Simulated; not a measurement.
## Scatterers in a linear Pd chain

Aim: how strongly do single defects scatter electrons in this chain?

Method: DFT LDA, plane waves, PAW; relaxation of a chain's period, in the first sound run; inputs show where later runs differ.

## 1. The starting structure

The cell holds 1 atom: 1 Pd. Cell: a = 7.500 Å, b = 7.500 Å, c = 2.585 Å, α = 90.0°, β = 90.0°, γ = 90.0°. Vacuum lies along a and b. The structure's axis is c.

## 2. The relaxed wire

Band widths follow the bond lengths, so the chain is relaxed first. The atoms and the third cell vector are free; the box across stays fixed as vacuum. Moments are seeded so that a magnetic state can form if it lies lower. A Fermi-Dirac smearing is set since the result may be a metal. The pressure printed is a third of the stress's trace over the whole box, vacuum included; only the stress along the axis is relaxed.

input.yaml reads:

```yaml
crystal:
  lattice:
    - [7.5, 0.0, 0.0]
    - [0.0, 7.5, 0.0]
    - [0.0, 0.0, 2.5854]
  atoms:
    - { symbol: Pd, position: [0.5, 0.5, 0.0], spin: 0.6 }
magnetization:
  spin_polarized: true
kpoints:
  mp_grid: { grid: [1, 1, 31] }
scf:
  occupations: { method: fermi_dirac, width: 0.05 }
hamiltonian:
  xc: lda
relax:
  cell: { fix: [a, b, alpha, beta, gamma] }
  max_steps: 60
```

Command:

```console
dft run input.yaml --threads 4 --pin off --max-ram 8192MiB --backend cpu --events-out ev --progress --plain --runs-dir out
```

Numbers of over 12 decimals in the logs are rounded to 6 here.

Output:

```text
Engine: dft, x86_64-unknown-linux-gnu
Pseudopotentials: kind: paw
Pseudopotential: Pd, paw, valence charge 18, recommended cutoff 420 eV (normal), Pd.paw
Functional definition: SPW92
  exchange = slater_x
  correlation = pw_c
Crystal: 1 atoms, lattice volume = 145.429 Å³
Basis set: ecut = 420 eV, 2857 PW (Γ)
Bands: 14, of which v1, the nominal top of the filled ones, is band 9 counted from 1 (8 counted from 0)
Symmetry: 16 space group operations
Space group: P4/mmm (ITA 123), of the structure as read, at distance tolerance 5.3e-5 Å
Magnetic group: BNS 123.339 (UNI 999), of the structure as read, at distance tolerance 5.3e-5 Å
k-points: 16 of 31
Non-local potential: Pd, projectors of the file, l = 0: 2, l = 1: 2, l = 2: 2, l = 3: 1
PAW form: soft (Blöchl's): semilocal exchange-correlation on the pseudo side does not see the compensation charge
PAW frozen core: Pd, regenerated for the run's functional, and the local potential with it (the file was generated under x = pbe(κ = 0.804, μ = 0.219515), c = pbe(β = 0.066725))
PAW one-centre angular grid: Pd, 590 points (default); XC on 64 Gauss nodes
Initial density: superposition of atomic densities (neutral atoms: chi_scale 0, normalization atom)
Starting moments: Σ|m| = 0.6 μB on 1 of 1 site
Initial wavefunctions: pseudopotential atomic-orbital guess
Functional: x = slater, c = lda
SCF iter   1: F=—  HF=-6842.324125 eV  |F-HF|=—  |Δ(HF+E_count)|=         —  Δρ=3.59e-2 (↑3.59e-2 ↓2.61e-2)  dr2=6.79e0  dr2_m=8.23e-2  M=0.332 μB ∫|m|=0.336 μB  β_m=0.30  ethr=3.10e-3  ⟨swp⟩=4.8  Hψ=2263  notcnv=0
preconditioner: auto → LDOS  [metal: Δε(μ)=0.075 eV  Ē_g=5.472 eV  σ=0.050 eV  W_gap=0.36  n_scr=20 (ndim 8)  ℏωp=9.7 eV  f_vac=0.746  D(μ)=2.45/eV (n_scr^D=12)]
spin=Collinear: LDOS preconditioning applied to the charge; magnetization (m = ρ↑ − ρ↓) channel mixes plain (no charge-response kernel on spin).
SCF iter   2: F=—  HF=-6841.509177 eV  |F-HF|=—  |Δ(HF+E_count)|=   8.15e-1  Δρ=1.89e-2 (↑1.89e-2 ↓1.62e-2)  dr2=2.16e0  dr2_m=3.09e-2  M=0.386 μB ∫|m|=0.387 μB  β_m=0.30  ethr=3.10e-3  ⟨swp⟩=2.1  Hψ=1020  notcnv=0  defer=8
SCF iter   3: F=—  HF=-6841.146050 eV  |F-HF|=—  |Δ(HF+E_count)|=   3.63e-1  Δρ=8.03e-3 (↑4.85e-3 ↓8.03e-3)  dr2=1.54e-1  dr2_m=1.26e-2  M=0.478 μB ∫|m|=0.478 μB  β_m=0.30  ethr=3.10e-3  ⟨swp⟩=2.2  Hψ=758  notcnv=0  defer=8
SCF iter   4: F=—  HF=-6841.138537 eV  |F-HF|=—  |Δ(HF+E_count)|=   7.51e-3  Δρ=3.87e-3 (↑3.87e-3 ↓2.99e-3)  dr2=4.69e-2  dr2_m=7.19e-3  M=0.496 μB ∫|m|=0.497 μB  β_m=1.00  ethr=8.54e-4  ⟨swp⟩=3.2  Hψ=1004  notcnv=0  defer=8
SCF iter   5: F=—  HF=-6841.134622 eV  |F-HF|=—  |Δ(HF+E_count)|=   3.91e-3  Δρ=2.27e-3 (↑2.27e-3 ↓1.42e-3)  dr2=6.06e-3  dr2_m=1.76e-3  M=0.554 μB ∫|m|=0.554 μB  β_m=1.00  ethr=2.60e-4  ⟨swp⟩=2.6  Hψ=808  notcnv=0  defer=12
SCF iter   6: F=—  HF=-6841.137289 eV  |F-HF|=—  |Δ(HF+E_count)|=   2.67e-3  Δρ=1.21e-3 (↑4.91e-4 ↓1.21e-3)  dr2=1.28e-3  dr2_m=7.45e-4  M=0.592 μB ∫|m|=0.592 μB  β_m=1.00  ethr=3.36e-5  ⟨swp⟩=2.7  Hψ=794  notcnv=0  defer=12
SCF iter   7: F=—  HF=-6841.137942 eV  |F-HF|=—  |Δ(HF+E_count)|=   6.54e-4  Δρ=6.01e-4 (↑6.01e-4 ↓5.20e-4)  dr2=1.22e-4  dr2_m=3.92e-4  M=0.619 μB ∫|m|=0.619 μB  β_m=1.00  ethr=7.10e-6  ⟨swp⟩=2.6  Hψ=692  notcnv=0  defer=12
SCF iter   8: F=—  HF=-6841.138501 eV  |F-HF|=—  |Δ(HF+E_count)|=   5.59e-4  Δρ=3.81e-4 (↑3.79e-4 ↓3.81e-4)  dr2=6.21e-6  dr2_m=1.88e-4  M=0.637 μB ∫|m|=0.637 μB  β_m=0.30  ethr=6.79e-7  ⟨swp⟩=2.2  Hψ=620  notcnv=0  defer=12
Mixer restart at iter 8: flushing history
spin-set hold released at iteration 8 (site moments contracting): the magnetisation degrees of freedom join the quasi-Newton model from the next iteration; the mixer history was flushed
SCF iter   9: F=—  HF=-6841.139048 eV  |F-HF|=—  |Δ(HF+E_count)|=   5.47e-4  Δρ=4.21e-4 (↑4.12e-4 ↓4.21e-4)  dr2=3.13e-6  dr2_m=2.29e-4  M=0.644 μB ∫|m|=0.644 μB  β_m=0.49  ethr=3.45e-8  ⟨swp⟩=2.0  Hψ=706  notcnv=0  defer=12
SCF iter  10: F=—  HF=-6841.139765 eV  |F-HF|=—  |Δ(HF+E_count)|=   7.17e-4  Δρ=3.31e-4 (↑3.14e-4 ↓3.31e-4)  dr2=1.37e-6  dr2_m=1.38e-4  M=0.665 μB ∫|m|=0.665 μB  β_m=0.82  ethr=1.74e-8  ⟨swp⟩=2.8  Hψ=835  notcnv=0  defer=12
SCF iter  11: F=—  HF=-6841.139851 eV  |F-HF|=—  |Δ(HF+E_count)|=   8.61e-5  Δρ=2.98e-5 (↑2.98e-5 ↓1.63e-5)  dr2=3.56e-6  dr2_m=1.34e-7  M=0.681 μB ∫|m|=0.682 μB  β_m=0.80  ethr=7.61e-9  ⟨swp⟩=2.9  Hψ=816  notcnv=0  defer=12
SCF iter  12: F=—  HF=-6841.139851 eV  |F-HF|=—  |Δ(HF+E_count)|=   2.78e-7  Δρ=1.97e-5 (↑9.83e-6 ↓1.97e-5)  dr2=8.06e-7  dr2_m=5.82e-8  M=0.681 μB ∫|m|=0.681 μB  β_m=0.67  ethr=7.61e-9  ⟨swp⟩=2.0  Hψ=701  notcnv=0  defer=12
SCF iter  13: F=—  HF=-6841.139851 eV  |F-HF|=—  |Δ(HF+E_count)|=   8.85e-8  Δρ=5.37e-6 (↑3.89e-6 ↓5.37e-6)  dr2=1.00e-7  dr2_m=1.53e-8  M=0.681 μB ∫|m|=0.681 μB  β_m=0.80  ethr=4.48e-9  ⟨swp⟩=2.3  Hψ=660  notcnv=0  defer=12
SCF iter  14: F=—  HF=-6841.139851 eV  |F-HF|=—  |Δ(HF+E_count)|=   1.44e-8  Δρ=8.81e-7 (↑8.60e-7 ↓8.81e-7)  dr2=2.51e-9  dr2_m=7.69e-10  M=0.681 μB ∫|m|=0.681 μB  β_m=0.88  ethr=5.56e-10  ⟨swp⟩=3.3  Hψ=1171  notcnv=0
SCF iter  15: F=-6841.139851 eV  HF=-6841.139851 eV  |F-HF|=1.82e-12  |Δ(HF+E_count)|=  8.93e-10  Δρ=1.62e-7 (↑9.09e-8 ↓1.62e-7)  dr2=2.28e-11  dr2_m=1.72e-11  M=0.681 μB ∫|m|=0.681 μB  ethr=1.39e-11  ⟨swp⟩=2.6  Hψ=936  notcnv=0
SCF 1 converged in 15 iterations: F = -6841.139851 eV  dr2 = 2.28e-11
  greatest PAW one-centre occupation: 0.998 electrons in one spin orbital (limit 2), on the Pd atom at site 0 (counted from 0), in its partial waves of l = 0
relax step   1: F+E_penalty+E_count = -6841.13985066 eV  Δ(F+E_penalty+E_count) = +0.000e0 eV  max|allowed force component| = 0.000e0 eV/Å  Δτ_max = 0.0000 Å  P = -1.319 GPa  Ω = 145.429 Å³  fix = [a, b, alpha, beta, gamma]  reactions: a -0.113, b -0.113 GPa  (15 SCF iters, dr2 threshold 1.00e-7 eV, accepted)
Crystal: 1 atoms, lattice volume = 138.162 Å³
Basis set: ecut = 420 eV, 2681 PW (Γ)
Initial density: handed on by an earlier stage of this run
Starting moments: Σ|m| = 0.6 μB on 1 of 1 site; this step starts from the density that it was given
Initial wavefunctions: those handed on with the density
iter 1 solved again at ethr=4.29e-4 eV; its pass at ethr=3.10e-3 eV (dr2=7.72e-2 eV) is discarded
SCF iter   1: F=—  HF=-6841.298750 eV  |F-HF|=—  |Δ(HF+E_count)|=         —  Δρ=5.42e-3 (↑5.42e-3 ↓1.89e-3)  dr2=7.61e-2  dr2_m=7.47e-3  M=0.566 μB ∫|m|=0.566 μB  β_m=0.30  ethr=4.29e-4  ⟨swp⟩=1.0  Hψ=2890  notcnv=0
[...]
SCF iter   8: F=-6841.366413 eV  HF=-6841.366413 eV  |F-HF|=4.46e-8  |Δ(HF+E_count)|=   6.28e-7  Δρ=6.90e-6 (↑1.96e-6 ↓6.90e-6)  dr2=6.45e-8  dr2_m=1.37e-8  M=0.001 μB ∫|m|=0.001 μB  β_m=0.93  ethr=5.56e-10  ⟨swp⟩=2.7  Hψ=1611  notcnv=0
iter 9 did not close the SCF: its close was put off for a magnetic moment that had not settled (scf_convergence_deferred on its scf_iter line)
SCF iter   9: F=-6841.366413 eV  HF=-6841.366413 eV  |F-HF|=2.30e-9  |Δ(HF+E_count)|=   1.64e-8  Δρ=9.75e-7 (↑7.28e-7 ↓9.75e-7)  dr2=3.13e-9  dr2_m=2.19e-10  M=0.000 μB ∫|m|=0.000 μB  β_m=0.95  ethr=3.58e-10  ⟨swp⟩=1.9  Hψ=1374  notcnv=0
SCF iter  10: F=-6841.366413 eV  HF=-6841.366413 eV  |F-HF|=3.46e-11  |Δ(HF+E_count)|=  3.64e-11  Δρ=1.70e-7 (↑8.14e-8 ↓1.70e-7)  dr2=5.78e-11  dr2_m=5.90e-12  M=-0.000 μB ∫|m|=0.000 μB  ethr=1.74e-11  ⟨swp⟩=1.5  Hψ=1125  notcnv=0
the starting moments were not kept: the SCF closed with an absolute magnetisation of 3.2e-6 μB, where they sum to 0.6 μB in size (1 site). That is at most 0.1 of that sum. Measured as dr2_m measures the in/out step, that magnetisation stands 6.9e-12 eV from none, at or under the dr2_threshold of 1.0e-7 eV: it is no larger than a step whose dr2_m would equal this threshold.
SCF 3 converged in 10 iterations: F = -6841.366413 eV  dr2 = 5.78e-11
relax step   3: F+E_penalty+E_count = -6841.36641346 eV  Δ(F+E_penalty+E_count) = -7.539e-2 eV  max|allowed force component| = 0.000e0 eV/Å  Δτ_max = 0.0000 Å  P = -0.158 GPa  Ω = 131.073 Å³  energy of the carried Pulay correction = +4.840e-4 eV  fix = [a, b, alpha, beta, gamma]  reactions: a -0.130, b -0.130 GPa  (10 SCF iters, dr2 threshold 1.00e-7 eV, accepted)
[...]
relax step   4: F+E_penalty+E_count = -6841.36664812 eV  Δ(F+E_penalty+E_count) = -2.347e-4 eV  max|allowed force component| = 0.000e0 eV/Å  Δτ_max = 0.0000 Å  P = -0.056 GPa  Ω = 130.506 Å³  energy of the carried Pulay correction = +5.035e-4 eV  fix = [a, b, alpha, beta, gamma]  reactions: a -0.131, b -0.131 GPa  (9 SCF iters, dr2 threshold 1.00e-7 eV, accepted)
[...]
relax step   5: F+E_penalty+E_count = -6841.36669196 eV  Δ(F+E_penalty+E_count) = -4.384e-5 eV  max|allowed force component| = 0.000e0 eV/Å  Δτ_max = 0.0000 Å  P = -0.088 GPa  Ω = 130.680 Å³  energy of the carried Pulay correction = +4.975e-4 eV  fix = [a, b, alpha, beta, gamma]  reactions: a -0.131, b -0.131 GPa  (8 SCF iters, dr2 threshold 2.21e-8 eV, accepted)
Initial wavefunctions: pseudopotential atomic-orbital guess (no wavefunctions were taken with the density)
iter 1 solved again at ethr=1.99e-7 eV; its pass at ethr=3.10e-3 eV (dr2=3.58e-5 eV) is discarded
SCF iter   1: F=—  HF=-6841.365952 eV  |F-HF|=—  |Δ(HF+E_count)|=         —  Δρ=6.31e-5 (↑6.31e-5 ↓6.31e-5)  dr2=3.20e-6  dr2_m=2.76e-12  M=-0.000 μB ∫|m|=0.000 μB  β_m=0.30  ethr=1.99e-7  ⟨swp⟩=3.2  Hψ=3780  notcnv=0
preconditioner: auto → Resta (q_TF=auto, 1.961 Å⁻¹)  ε∞=2.7  [insulator: Δε(μ)=0.178 eV  Ē_g=7.972 eV  σ=0.050 eV  W_gap=0.53  n_scr=20 (ndim 8)  ℏωp=10.3 eV  f_vac=0.720  D(μ)=2.65/eV (n_scr^D=20)  ε∞_Penn≈2.7  vacuum switching on, ρ_ref=4.6e-3 e/Å³]
spin=Collinear: Resta preconditioning applied to the charge; magnetization (m = ρ↑ − ρ↓) channel mixes plain (no charge-response kernel on spin).
SCF iter   2: F=—  HF=-6841.365948 eV  |F-HF|=—  |Δ(HF+E_count)|=   4.14e-6  Δρ=4.26e-5 (↑4.26e-5 ↓4.26e-5)  dr2=1.43e-6  dr2_m=8.85e-13  M=-0.000 μB ∫|m|=0.000 μB  β_m=0.56  ethr=1.78e-8  ⟨swp⟩=1.7  Hψ=582  notcnv=0
SCF iter   3: F=—  HF=-6841.365951 eV  |F-HF|=—  |Δ(HF+E_count)|=   3.24e-6  Δρ=1.27e-5 (↑1.27e-5 ↓1.27e-5)  dr2=9.28e-7  dr2_m=8.01e-13  M=-0.000 μB ∫|m|=0.000 μB  β_m=0.43  ethr=7.93e-9  ⟨swp⟩=2.4  Hψ=708  notcnv=0
SCF iter   4: F=—  HF=-6841.365951 eV  |F-HF|=—  |Δ(HF+E_count)|=   1.48e-7  Δρ=3.12e-6 (↑3.12e-6 ↓3.12e-6)  dr2=1.07e-8  dr2_m=7.44e-13  M=-0.000 μB ∫|m|=0.000 μB  β_m=0.69  ethr=5.15e-9  ⟨swp⟩=2.4  Hψ=572  notcnv=0
SCF iter   5: F=—  HF=-6841.365951 eV  |F-HF|=—  |Δ(HF+E_count)|=   7.36e-9  Δρ=2.45e-7 (↑2.33e-7 ↓2.45e-7)  dr2=1.23e-10  dr2_m=4.45e-13  M=-0.000 μB ∫|m|=0.000 μB  β_m=0.79  ethr=5.93e-11  ⟨swp⟩=2.3  Hψ=664  notcnv=0
SCF iter   6: F=-6841.365951 eV  HF=-6841.365951 eV  |F-HF|=2.73e-12  |Δ(HF+E_count)|=  1.36e-11  Δρ=4.86e-8 (↑4.86e-8 ↓3.28e-8)  dr2=7.80e-12  dr2_m=3.17e-13  M=-0.000 μB ∫|m|=0.000 μB  ethr=1.00e-12  ⟨swp⟩=5.4  Hψ=1663  notcnv=0
the starting moments were not kept: the SCF closed with an absolute magnetisation of 3.1e-6 μB, where they sum to 0.6 μB in size (1 site). That is at most 0.1 of that sum. Measured as dr2_m measures the in/out step, that magnetisation stands 6.9e-12 eV from none, at or under the dr2_threshold of 1.0e-11 eV: it is no larger than a step whose dr2_m would equal this threshold.
SCF 6 converged in 6 iterations: F = -6841.365951 eV  dr2 = 7.80e-12
relax step   6: F+E_penalty+E_count = -6841.36595083 eV  Δ(F+E_penalty+E_count) = +7.411e-4 eV  max|allowed force component| = 0.000e0 eV/Å  Δτ_max = 0.0000 Å  P = -0.086 GPa  Ω = 130.680 Å³  fix = [a, b, alpha, beta, gamma]  reactions: a -0.128, b -0.128 GPa  stress off target by 3.94e-4 GPa on what of the cell is left free  SCF on the basis re-selected at this cell (its energy is not comparable with the rows above)  (6 SCF iters)
basis re-selected at this cell: Δ(F+E_penalty+E_count) = +7.411e-4 eV, ΔP = +0.002 GPa vs the last step (what re-selecting the basis moved, of the pressure what is left beyond the Pulay correction that the steps carried, after the strain that the cell walked since its last selection, with what the two solves' SCF thresholds leave and, on support functions, any second-order correction that the steps lacked; it is no measure of the basis error at this ecutwfc). The dense FFT grid was sized anew with the basis: this SCF ran on 54×54×16 points, the steps before it on 54×54×18, so part of this shift can come from that change (see relax.cell in the input reference). [rest of the remark cut]
SCF converged after 6 iterations
Magnetization: -0.0000 μB (9.0000 up, 9.0000 down)
Absolute magnetization: 0.0000 μB (∫|ρ↑−ρ↓|, with the PAW one-centre terms)
Spin contamination: 0.0000 ħ² per cell (⟨S²⟩ above its minimum at these occupations)
Per-site moments (μB) at R_I (Å): [(-2.62689736169242e-6, 0.958318)]
Free energy (F): -6841.365951 eV
Harris-Foulkes:  -6841.365951 eV  (|F-HF|=2.73e-12)
Internal energy: -6841.345832 eV  (E = F + TS)
E sigma→0 (E₀):  -6841.355892 eV
Entropy (-TS):   -0.020119 eV (-20.119 meV/atom)
Fermi energy:    -2.920990 eV
--- Per-component energies (eV) ---
  E_band       = -533.327279
  E_kinetic    = 514.446679
  E_local      = -5832.080672  (includes V_loc(G=0)·N_el)
  E_nonlocal   = 225.119896
  E_hartree    = 2550.464491
  E_xc         = -164.265425
  E_vxc        = -206.869146  (∫ρ·V_xc dr)
  E_paw        = -3624.610331  (= ΣΔE_a)
  E_vpaw       = -334.872999  (= ΣTr[D̂ρ^β])
  E_aug_tail   = 0.000187  (compensation charges beyond the density's cutoff)
  E_ewald      = -511.101391
  E_core_change = 0.680734  (= ΣΔE_core)
  E_smearing   = -0.020119  (= −TS)
  E_closure    = 0.000000  (closes the sum)
  Σ components = -6841.365951   (vs F -6841.365951, Δ=0.00e0)
--- Forces (eV/Å), atoms counted from 1 ---
  atom   1  Pd     0.00000000     0.00000000     0.00000000
  max |Σ_I F_I| component: 2.78e-28 eV/Å
--- Stress (GPa, compression-positive) ---
       -0.128489       0.000000       0.000000
        0.000000      -0.128489       0.000000
        0.000000       0.000000       0.000394
  P = ⅓ Tr σ = -0.0855 GPa (-0.855 kbar)
--- Relaxed structure (5 steps of the walk, 5 accepted, 1 SCFs on fresh bases) ---
  F+E_penalty+E_count = -6841.36595083 eV   max|allowed force component| = 0.000e0 eV/Å   (the final SCF, on the basis selected at the relaxed cell)
  cell:  # Å, volume = 130.6797 Å³
    - [7.5, 0.0, 0.0]
    - [0.0, 7.5, 0.0]
    - [0.0, 0.0, 2.323195]
  atoms:
    - { symbol: Pd, position: [0.5, 0.5, 0.0] }
```

Run time: 7.8 s. Hardware: 4 threads of Intel Xeon at 2.80GHz (Skylake/Cascade Lake), shared host; peak memory 0.43 GiB; 25 s of CPU time.

The steps of the relaxation:

| step | energy less that of the first step (eV) | largest force component (eV/Å) | pressure (GPa) | volume (Å³) |
| --- | --- | --- | --- | --- |
| 1 | 0.0000 | 0.0000 | -1.32 | 145.43 |
| 2 | -0.1512 | 0.0000 | -1.04 | 138.16 |
| 3 | -0.2266 | 0.0000 | -0.16 | 131.07 |
| 4 | -0.2268 | 0.0000 | -0.06 | 130.51 |
| 5 | -0.2268 | 0.0000 | -0.09 | 130.68 |
| 6* | -0.2261 | 0.0000 | -0.09 | 130.68 |

Relaxation steps marked * repeat the geometry before them on a plane-wave basis chosen anew for their cell, so energy and pressure can jump there.

| cell as run | before | after | change |
| --- | --- | --- | --- |
| c (Å) | 2.585 | 2.323 | -10.1 % |

Final coordinates:

```cif
data_structure
_symmetry_space_group_name_H-M 'P 1'
_symmetry_Int_Tables_number 1
_cell_length_a 7.5000
_cell_length_b 7.5000
_cell_length_c 2.3232
_cell_angle_alpha 90.000
_cell_angle_beta 90.000
_cell_angle_gamma 90.000
_cell_volume 130.68
loop_
_atom_site_label
_atom_site_type_symbol
_atom_site_fract_x
_atom_site_fract_y
_atom_site_fract_z
_atom_site_occupancy
Pd1 Pd 0.50000 0.50000 0.00000 1
```

This step gave:

```yaml
energy_at_zero_smearing: -6841.3559 eV
cell_length_along_the_wire: 2.323 Å
```

The cell's length comes to 2.323 Å with no moment.

(Continued in part 2 of 4.)

[Logs are printed without paths, hosts, clocks, repeated set-up lines and the standing remarks that a program may print on its own settings, such as how far it seeks lower states.]

[Hosts, paths, dates, database ids (printed as entryN), source tags and the programs' standing remarks are cut or masked in the printed files.]
